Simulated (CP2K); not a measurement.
Two runs for the C K edge of 5-formylpyrimidine. Run A: CP2K XAS_TDP, all-electron GAPW, PBEh(45%), aug-cc-pVDZ, TDA, no relativity. Run B differs in one setting.

First lines with a strength over 0.0015. A:

```tsv
atom	energy (eV)	states	strength, one atom
C2 (bonded to C, O and H)	281.51	1	0.0613
	286.52	1	0.0096
	286.88	1	0.0177
	287.92	1	0.0020
	288.32	1	0.0019
C3 (bonded to 3 C)	281.15	1	0.0291
	283.97	1	0.0228
	286.46	1	0.0022
	286.50	1	0.0018
	286.76	1	0.0037
C4 (bonded to C, N and H)	281.34	1	0.0606
	286.08	1	0.0150
	287.14	1	0.0035
	287.52	1	0.0017
	287.91	1	0.0021
C6 (bonded to 2 N and H)	281.68	1	0.0606
	286.63	1	0.0058
	286.64	1	0.0138
	287.50	1	0.0034
	288.00	1	0.0016
```

B:

```tsv
atom	energy (eV)	states	strength, one atom
C2 (bonded to C, O and H)	281.27	1	0.0626
	286.25	1	0.0109
	287.09	1	0.0293
	289.23	1	0.0080
	291.52	1	0.0496
C3 (bonded to 3 C)	280.90	1	0.0308
	283.93	1	0.0232
	286.79	1	0.0142
	287.50	1	0.0165
	287.79	1	0.0063
C4 (bonded to C, N and H)	281.09	1	0.0619
	286.34	1	0.0252
	286.35	1	0.0017
	288.31	1	0.0067
	289.17	1	0.0063
C6 (bonded to 2 N and H)	281.45	1	0.0620
	286.49	1	0.0061
	287.16	1	0.0286
	288.85	1	0.0041
	289.42	1	0.0024
```

Q: Which was it: scalar relativity switched on, the basis, the functional, GW2X switched on?

The basis (basis from aug-cc-pVDZ to 6-311G**; the lines alone don't name the new value). A basis moves diffuse and continuum lines far more than the leading valence line. Against PBEh(45%) in aug-cc-pVDZ, the leading lines move by -0.24 eV (C2, to 281.27), -0.25 eV (C3, to 280.90), -0.25 eV (C4, to 281.09) and -0.23 eV (C6, to 281.45).

Measured cost of the runs behind these results (CP2K, PBEh(45%), all-electron, C5H4N2O, 12 atoms), all on 2 threads of Arm Neoverse V2, shared host:

| run | basis | wall time |
| --- | --- | --- |
| core-level spectrum | aug-cc-pVDZ | 1.8 min |
| core-level spectrum (altered settings) | 6-311G** | 61 s |

[Banner, clock and machine lines of the logs are left out without a mark of their own.]

[Logs are printed without paths, hosts, clocks, repeated set-up lines and the standing remarks that a program may print on its own settings, such as how far it seeks lower states.]

[Hosts, paths, dates, database ids (printed as entryN), source tags and the programs' standing remarks are cut or masked in the printed files.]
